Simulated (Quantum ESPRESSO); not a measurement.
# Os (P6_3/mmc): coupling and resistivity with EPW, part 3 of 4

How strongly do phonons scatter the electrons of Os (P6_3/mmc), and how dense must the meshes be?

Quantum ESPRESSO 7.5; DFT PBE, scalar-relativistic, plane waves, PseudoDojo 0.4.1 norm-conserving pseudopotentials.

So far, coupling constant λ: step 8 (coupling and Tc: fine k 16×16×8, q 8×8×4, width 0.15 eV …) 0.429.

## Step 9: Resistivity: fine k 20×20×10, q 10×10×5, adaptive width, window 0.32 eV

The Boltzmann equation is solved by iteration on a fine mesh; only states within the window around the Fermi level enter.

Input file bte-1.in:

```
--
 &inputepw
    prefix='x',
    outdir='./tmp',
    dvscf_dir='./save',
    elph=.true.,
    etf_mem=1,
    nbndsub=18,
    bands_skipped='exclude_bands = 1-8',
    use_ws=.true.,
    vme='wannier',
    asr_typ='crystal',
    nk1=9,
    nk2=9,
    nk3=6,
    nq1=3,
    nq2=3,
    nq3=2,
    amass(1)=190.23,
    epwwrite=.false.,
    epwread=.true.,
    wannierize=.false.,
    nkf1=20,
    nkf2=20,
    nkf3=10,
    nqf1=10,
    nqf2=10,
    nqf3=5,
    mp_mesh_k=.true.,
    scattering=.true.,
    iterative_bte=.true.,
    epmatkqread=.false.,
    assume_metal=.true.,
    int_mob=.false.,
    carrier=.false.,
    ngaussw=-99,
    mob_maxiter=200,
    broyden_beta=0.7,
    fsthick=0.32,
    degaussw=0.0,
    nstemp=6,
    temps=150 200 273 300 400 500,
    restart=.false.,
    selecqread=.false.,
 /
```

Launch:

```console
$ OMP_NUM_THREADS=1 mpirun -n 8 epw.x -nk 8 -in bte-1.in > bte-1.out
```

The program printed:

```text
[the first part of the log is left out]
     =============================================================================================
     Start solving iterative Boltzmann Transport Equation
     =============================================================================================
     Iteration number:         1
     =============================================================================================
       Temp     Fermi        DOS        Population SR                 Conductivity
        [K]      [eV]    [states/Ry] [carriers per cell]               [Ohm.cm]^-1
     =============================================================================================
      150.000  25.7320   0.98968E+01  -0.14211E-13    0.152299E+06    0.000000E+00    0.000000E+00
                                       0.00000E+00    0.000000E+00    0.152299E+06    0.000000E+00
                                       0.00000E+00    0.000000E+00    0.000000E+00    0.165878E+06
      200.000  25.7317   0.10216E+02   0.35527E-14    0.110499E+06    0.000000E+00    0.000000E+00
                                       0.00000E+00    0.000000E+00    0.110499E+06    0.000000E+00
                                       0.00000E+00    0.000000E+00    0.000000E+00    0.131738E+06
      273.000  25.7289   0.24619E+01   0.68825E-14    0.792205E+05    0.000000E+00    0.000000E+00
                                       0.00000E+00    0.000000E+00    0.792205E+05    0.000000E+00
                                       0.00000E+00    0.000000E+00    0.000000E+00    0.103336E+06
      300.000  25.7276   0.13325E+01   0.17720E-14    0.723919E+05    0.000000E+00    0.000000E+00
                                       0.00000E+00    0.000000E+00    0.723919E+05    0.000000E+00
                                       0.00000E+00    0.000000E+00    0.000000E+00    0.962347E+05
      400.000  25.7227   0.94515E+01   0.71056E-14    0.583855E+05    0.000000E+00    0.000000E+00
                                       0.00000E+00    0.000000E+00    0.583855E+05    0.000000E+00
                                       0.00000E+00    0.000000E+00    0.000000E+00    0.793249E+05
      500.000  25.7186   0.19599E+02   0.91593E-15    0.522543E+05    0.000000E+00    0.000000E+00
                                       0.00000E+00    0.000000E+00    0.522543E+05    0.000000E+00
                                       0.00000E+00    0.000000E+00    0.000000E+00    0.698365E+05
                                                      0.165878E+06    Max error
     [...]
     Iteration number:        21
     =============================================================================================
       Temp     Fermi        DOS        Population SR                 Conductivity
        [K]      [eV]    [states/Ry] [carriers per cell]               [Ohm.cm]^-1
     =============================================================================================
      150.000  25.7320   0.98968E+01  -0.17347E-17    0.158732E+06    0.000000E+00    0.000000E+00
                                       0.00000E+00    0.000000E+00    0.158732E+06    0.000000E+00
                                       0.00000E+00    0.000000E+00    0.000000E+00    0.171084E+06
      200.000  25.7317   0.10216E+02   0.10221E-13    0.115278E+06    0.000000E+00    0.000000E+00
                                       0.00000E+00    0.000000E+00    0.115278E+06    0.000000E+00
                                       0.00000E+00    0.000000E+00    0.000000E+00    0.136326E+06
      273.000  25.7289   0.24619E+01   0.33255E-14    0.825712E+05    0.000000E+00    0.000000E+00
                                       0.00000E+00    0.000000E+00    0.825712E+05    0.000000E+00
                                       0.00000E+00    0.000000E+00    0.000000E+00    0.107050E+06
      300.000  25.7276   0.13325E+01   0.18874E-14    0.754313E+05    0.000000E+00    0.000000E+00
                                       0.00000E+00    0.000000E+00    0.754313E+05    0.000000E+00
                                       0.00000E+00    0.000000E+00    0.000000E+00    0.996917E+05
      400.000  25.7227   0.94515E+01   0.13604E-14    0.607888E+05    0.000000E+00    0.000000E+00
                                       0.00000E+00    0.000000E+00    0.607888E+05    0.000000E+00
                                       0.00000E+00    0.000000E+00    0.000000E+00    0.821045E+05
      500.000  25.7186   0.19599E+02  -0.94371E-15    0.543823E+05    0.000000E+00    0.000000E+00
                                       0.00000E+00    0.000000E+00    0.543823E+05    0.000000E+00
                                       0.00000E+00    0.000000E+00    0.000000E+00    0.722004E+05
                                                      0.587723E-06    Max error
```

The job ended after 85 s (8 MPI ranks of Arm Neoverse V2, shared host).

Numbers from this step:

```yaml
iterations: 21
resistivity_at_300_k: 12.18 μΩ cm
```

Resistivity, by row:

| T (K) | rho_xx (μΩ cm) | rho_yy | rho_zz | relaxation-time approximation, mean of the axes (μΩ cm) |
| --- | --- | --- | --- | --- |
| 150 | 6.3 | 6.3 | 5.845 | 5.438 |
| 200 | 8.675 | 8.675 | 7.335 | 7.271 |
| 273 | 12.11 | 12.11 | 9.341 | 9.904 |
| 300 | 13.26 | 13.26 | 10.03 | 10.79 |
| 400 | 16.45 | 16.45 | 12.18 | 13.31 |
| 500 | 18.39 | 18.39 | 13.85 | 14.94 |

ρ(300 K) = 12.2 μΩ cm, mean of the axes; the relaxation-time start gave 10.8. One mesh does not show convergence. The largest adaptive width printed is 0.54 eV, against a window of 0.32 eV outside which no state is counted.

## Step 10: Resistivity, input with a fault, fine q mesh 16×16×8, fine mesh 16×16×8

Another input is tried.

bad.in, as its differences from bte-1.in of step 9:

```diff
@@ -22,8 +22,8 @@
     wannierize=.false.,
-    nkf1=20,
-    nkf2=20,
-    nkf3=10,
-    nqf1=10,
-    nqf2=10,
-    nqf3=5,
+    nkf1=16,
+    nkf2=16,
+    nkf3=8,
+    nqf1=16,
+    nqf2=16,
+    nqf3=8,
     mp_mesh_k=.true.,
@@ -38,3 +38,3 @@
     broyden_beta=0.7,
-    fsthick=0.32,
+    fsthick=0.05,
     degaussw=0.0,
```

Launch:

```console
$ OMP_NUM_THREADS=1 mpirun -n 8 epw.x -nk 8 -in bad.in > bad.out
```

The program printed:

```text
[the first part of the log is left out]
     =============================================================================================
     Start solving iterative Boltzmann Transport Equation
     =============================================================================================
     Iteration number:         1
     =============================================================================================
       Temp     Fermi        DOS        Population SR                 Conductivity
        [K]      [eV]    [states/Ry] [carriers per cell]               [Ohm.cm]^-1
     =============================================================================================
      150.000  25.7238   0.21626E-03  -0.21316E-13    0.189691E+06    0.000000E+00    0.000000E+00
                                       0.00000E+00    0.000000E+00    0.189691E+06    0.000000E+00
                                       0.00000E+00    0.000000E+00    0.000000E+00    0.713366E+06
      200.000  25.7241   0.20202E-03   0.28422E-13    0.184735E+06    0.000000E+00    0.000000E+00
                                       0.00000E+00    0.000000E+00    0.184735E+06    0.000000E+00
                                       0.00000E+00    0.000000E+00    0.000000E+00    0.571326E+06
      273.000  25.7239   0.20603E-03   0.35527E-14    0.145200E+06    0.000000E+00    0.000000E+00
                                       0.00000E+00    0.000000E+00    0.145200E+06    0.000000E+00
                                       0.00000E+00    0.000000E+00    0.000000E+00    0.406721E+06
      300.000  25.7237   0.22395E-03  -0.17764E-13    0.130571E+06    0.000000E+00    0.000000E+00
                                       0.00000E+00    0.000000E+00    0.130571E+06    0.000000E+00
                                       0.00000E+00    0.000000E+00    0.000000E+00    0.360187E+06
      400.000  25.7220   0.83763E-03   0.10658E-13    0.891461E+05    0.000000E+00    0.000000E+00
                                       0.00000E+00    0.000000E+00    0.891461E+05    0.000000E+00
                                       0.00000E+00    0.000000E+00    0.000000E+00    0.237235E+06
      500.000  25.7199   0.68846E-02  -0.17764E-14    0.646849E+05    0.000000E+00    0.000000E+00
                                       0.00000E+00    0.000000E+00    0.646849E+05    0.000000E+00
                                       0.00000E+00    0.000000E+00    0.000000E+00    0.164471E+06
                                                      0.713366E+06    Max error
     [...]
     Iteration number:        35
     =============================================================================================
       Temp     Fermi        DOS        Population SR                 Conductivity
        [K]      [eV]    [states/Ry] [carriers per cell]               [Ohm.cm]^-1
     =============================================================================================
      150.000  25.7238   0.21626E-03   0.00000E+00    0.194034E+06    0.000000E+00    0.000000E+00
                                       0.00000E+00    0.000000E+00    0.194034E+06    0.000000E+00
                                       0.00000E+00    0.000000E+00    0.000000E+00    0.755277E+06
      200.000  25.7241   0.20202E-03   0.00000E+00    0.188935E+06    0.000000E+00    0.000000E+00
                                       0.00000E+00    0.000000E+00    0.188935E+06    0.000000E+00
                                       0.00000E+00    0.000000E+00    0.000000E+00    0.603432E+06
      273.000  25.7239   0.20603E-03  -0.17764E-13    0.148451E+06    0.000000E+00    0.000000E+00
                                       0.00000E+00    0.000000E+00    0.148451E+06    0.000000E+00
                                       0.00000E+00    0.000000E+00    0.000000E+00    0.428949E+06
      300.000  25.7237   0.22395E-03   0.35527E-14    0.133480E+06    0.000000E+00    0.000000E+00
                                       0.00000E+00    0.000000E+00    0.133480E+06    0.000000E+00
                                       0.00000E+00    0.000000E+00    0.000000E+00    0.379765E+06
      400.000  25.7220   0.83763E-03   0.35527E-14    0.911067E+05    0.000000E+00    0.000000E+00
                                       0.00000E+00    0.000000E+00    0.911067E+05    0.000000E+00
                                       0.00000E+00    0.000000E+00    0.000000E+00    0.249983E+06
      500.000  25.7199   0.68846E-02  -0.17763E-14    0.661061E+05    0.000000E+00    0.000000E+00
                                       0.00000E+00    0.000000E+00    0.661061E+05    0.000000E+00
                                       0.00000E+00    0.000000E+00    0.000000E+00    0.173256E+06
                                                      0.748551E-06    Max error
```

Elapsed: 1.7 min, on 8 MPI ranks.

This step gave:

```yaml
iterations: 35
resistivity_at_300_k: 5.872 μΩ cm
```

Resistivity, by row:

| T (K) | rho_xx (μΩ cm) | rho_yy | rho_zz | relaxation-time approximation, mean of the axes (μΩ cm) |
| --- | --- | --- | --- | --- |
| 150 | 5.154 | 5.154 | 1.324 | 3.666 |
| 200 | 5.293 | 5.293 | 1.657 | 3.876 |
| 273 | 6.736 | 6.736 | 2.331 | 5.016 |
| 300 | 7.492 | 7.492 | 2.633 | 5.593 |
| 400 | 10.98 | 10.98 | 4 | 8.239 |
| 500 | 15.13 | 15.13 | 5.772 | 11.43 |

This input has a window narrower than the thermal spread, and its ρ(300 K) = 5.87 μΩ cm is no result.

## Step 11: Coupling and Tc: fine k 26×26×14, q 13×13×7, width 0.1 eV, window 0.41 eV

The sum is repeated with other meshes, delta width and window to test it.

Input file a2f-2.in:

```
--
 &inputepw
    prefix='x',
    outdir='./tmp',
    dvscf_dir='./save',
    elph=.true.,
    etf_mem=1,
    nbndsub=18,
    bands_skipped='exclude_bands = 1-8',
    use_ws=.true.,
    vme='wannier',
    asr_typ='crystal',
    nk1=9,
    nk2=9,
    nk3=6,
    nq1=3,
    nq2=3,
    nq3=2,
    amass(1)=190.23,
    epwwrite=.false.,
    epwread=.true.,
    wannierize=.false.,
    nkf1=26,
    nkf2=26,
    nkf3=14,
    nqf1=13,
    nqf2=13,
    nqf3=7,
    mp_mesh_k=.true.,
    ephwrite=.true.,
    eliashberg=.true.,
    liso=.true.,
    limag=.true.,
    tc_linear=.true.,
    tc_linear_solver='lapack',
    fsthick=0.41,
    degaussw=0.1,
    degaussq=0.5,
    nqstep=500,
    muc=0.13,
    wscut=0.3,
    nsiter=500,
    nstemp=7,
    temps=0.5 1.0 2.0 4.0 8.0 16.0 32.0,
 /
```

Launch:

```console
$ OMP_NUM_THREADS=1 mpirun -n 8 epw.x -nk 8 -in a2f-2.in > a2f-2.out
```

The program printed:

```text
[the first part of the log is left out]
            Electron smearing (eV) =    0.100000000000000D+00
                 Fermi window (eV) =    0.410000000000000D+00
     Finish writing .ephmat files
     ===================================================================
     Memory usage:  VmHWM =       127Mb
                   VmPeak =       603Mb
     ===================================================================
     Finish writing dos file x.dos
     Finish writing phdos files x.phdos and x.phdos_proj
     ===================================================================
     Solve isotropic Eliashberg equations
     ===================================================================
     Finish reading freq file
                  Fermi level (eV) =     2.5684425823E+01
     DOS(states/spin/eV/Unit Cell) =     5.7620851165E-01
            Electron smearing (eV) =     1.0000000000E-01
                 Fermi window (eV) =     4.1000000000E-01
     Nr irreducible k-points within the Fermi shell =       217 out of       560
           3 bands within the Fermi window
     Finish reading egnv file
     Max nr of q-points =       566
     Finish reading ikmap files
     Start reading .ephmat files
     Finish reading .ephmat files
     a2f file is not found to estimate initial gap: calculating a2f files
     Finish reading a2f file
     Electron-phonon coupling strength =    0.4141505
     Estimated Tc using McMillan expression =   0.5204 K for muc =   0.1300
     Estimated Tc using Allen-Dynes modified McMillan expression =   0.5273 K
     Estimated Tc using SISSO machine learning model =   0.5732 K
     Estimated w_log =  18.9637 meV
     Estimated BCS superconducting gap using McMillan Tc =   0.0789 meV
     WARNING WARNING WARNING
     The code may crash since tempsmax =   32.000 K is larger than McMillan Tc =     0.520 K
     Start: Solving (isotropic) linearized Eliashberg equation with solver = lapack
     For the first Temp.    0.50  K
       Total number of frequency points nsiw(     1) =   1108
       Cutoff frequency wscut =     0.3001
     Superconducting transition temp. Tc is the one which has Max. eigenvalue close to 1
      -----------------------------------------------------------------
             Temp.       Max.         nsiw     wscut    Nr. of iters
             (K)       eigenvalue    (itemp)   (eV)      to Converge
      -----------------------------------------------------------------
             0.50      1.2325089     1108      0.3001        1
             1.00      1.0401735      554      0.3002        1
             2.00      0.8494018      277      0.3005        1
             4.00      0.6611550      139      0.3021        1
             8.00      0.4759147       69      0.3010        1
            16.00      0.2979333       35      0.3075        1
            32.00      0.1359082       17      0.3032        1
      -----------------------------------------------------------------
     Finish: Solving (isotropic) linearized Eliashberg equation
```

Elapsed: 4.9 min, on 8 MPI ranks.

Numbers from this step:

```yaml
coupling_constant_lambda: 0.4142
log_mean_phonon_energy_omega_log: 18.96 meV
density_of_states_at_the_fermi_level: 0.5762 states/eV a spin and cell
fermi_level_on_the_fine_mesh: 25.68 eV
```

The a2F has structure finer than the step of the table below, so its rows give means over 1 meV, whole bins alone (the curve runs from 0.061 to 30.1 meV). Peaks (meV: height): 16.1: 0.416, 18.2: 0.562, 21.9: 0.376, 25.8: 0.357.

Table of a2F by phonon energy; means over each step:

phonon energy (meV), a2F and a bar:
```
        2      0.000 
        3      0.001 
        4      0.003 
        5      0.001 
        6      0.006 
        7      0.007 
        8      0.005 
        9      0.014 #
       10      0.018 #
       11      0.020 #
       12      0.025 #
       13      0.038 ##
       14      0.048 ###
       15      0.115 #######
       16      0.364 #####################
       17      0.346 ####################
       18      0.508 ##############################
       19      0.333 ####################
       20      0.253 ###############
       21      0.272 ################
       22      0.337 ####################
       23      0.203 ############
       24      0.240 ##############
       25      0.328 ###################
       26      0.347 #####################
       27      0.200 ############
       28      0.019 #
       29      0.000
```

λ = 0.414 and ħω_log = 19.0 meV, against 0.429 and 18.4 with fine k 16×16×8, q 8×8×4, width 0.15 eV (-3 % in λ). The eigenvalue passes 1 near 1.2 K.

(Continued in part 4 of 4.)

[The logs of pw.x and epw.x are selected lines.]

[Logs are printed without paths, hosts, clocks, repeated set-up lines and the standing remarks that a program may print on its own settings, such as how far it seeks lower states.]

[Hosts, paths, dates, database ids (printed as entryN), source tags and the programs' standing remarks are cut or masked in the printed files.]
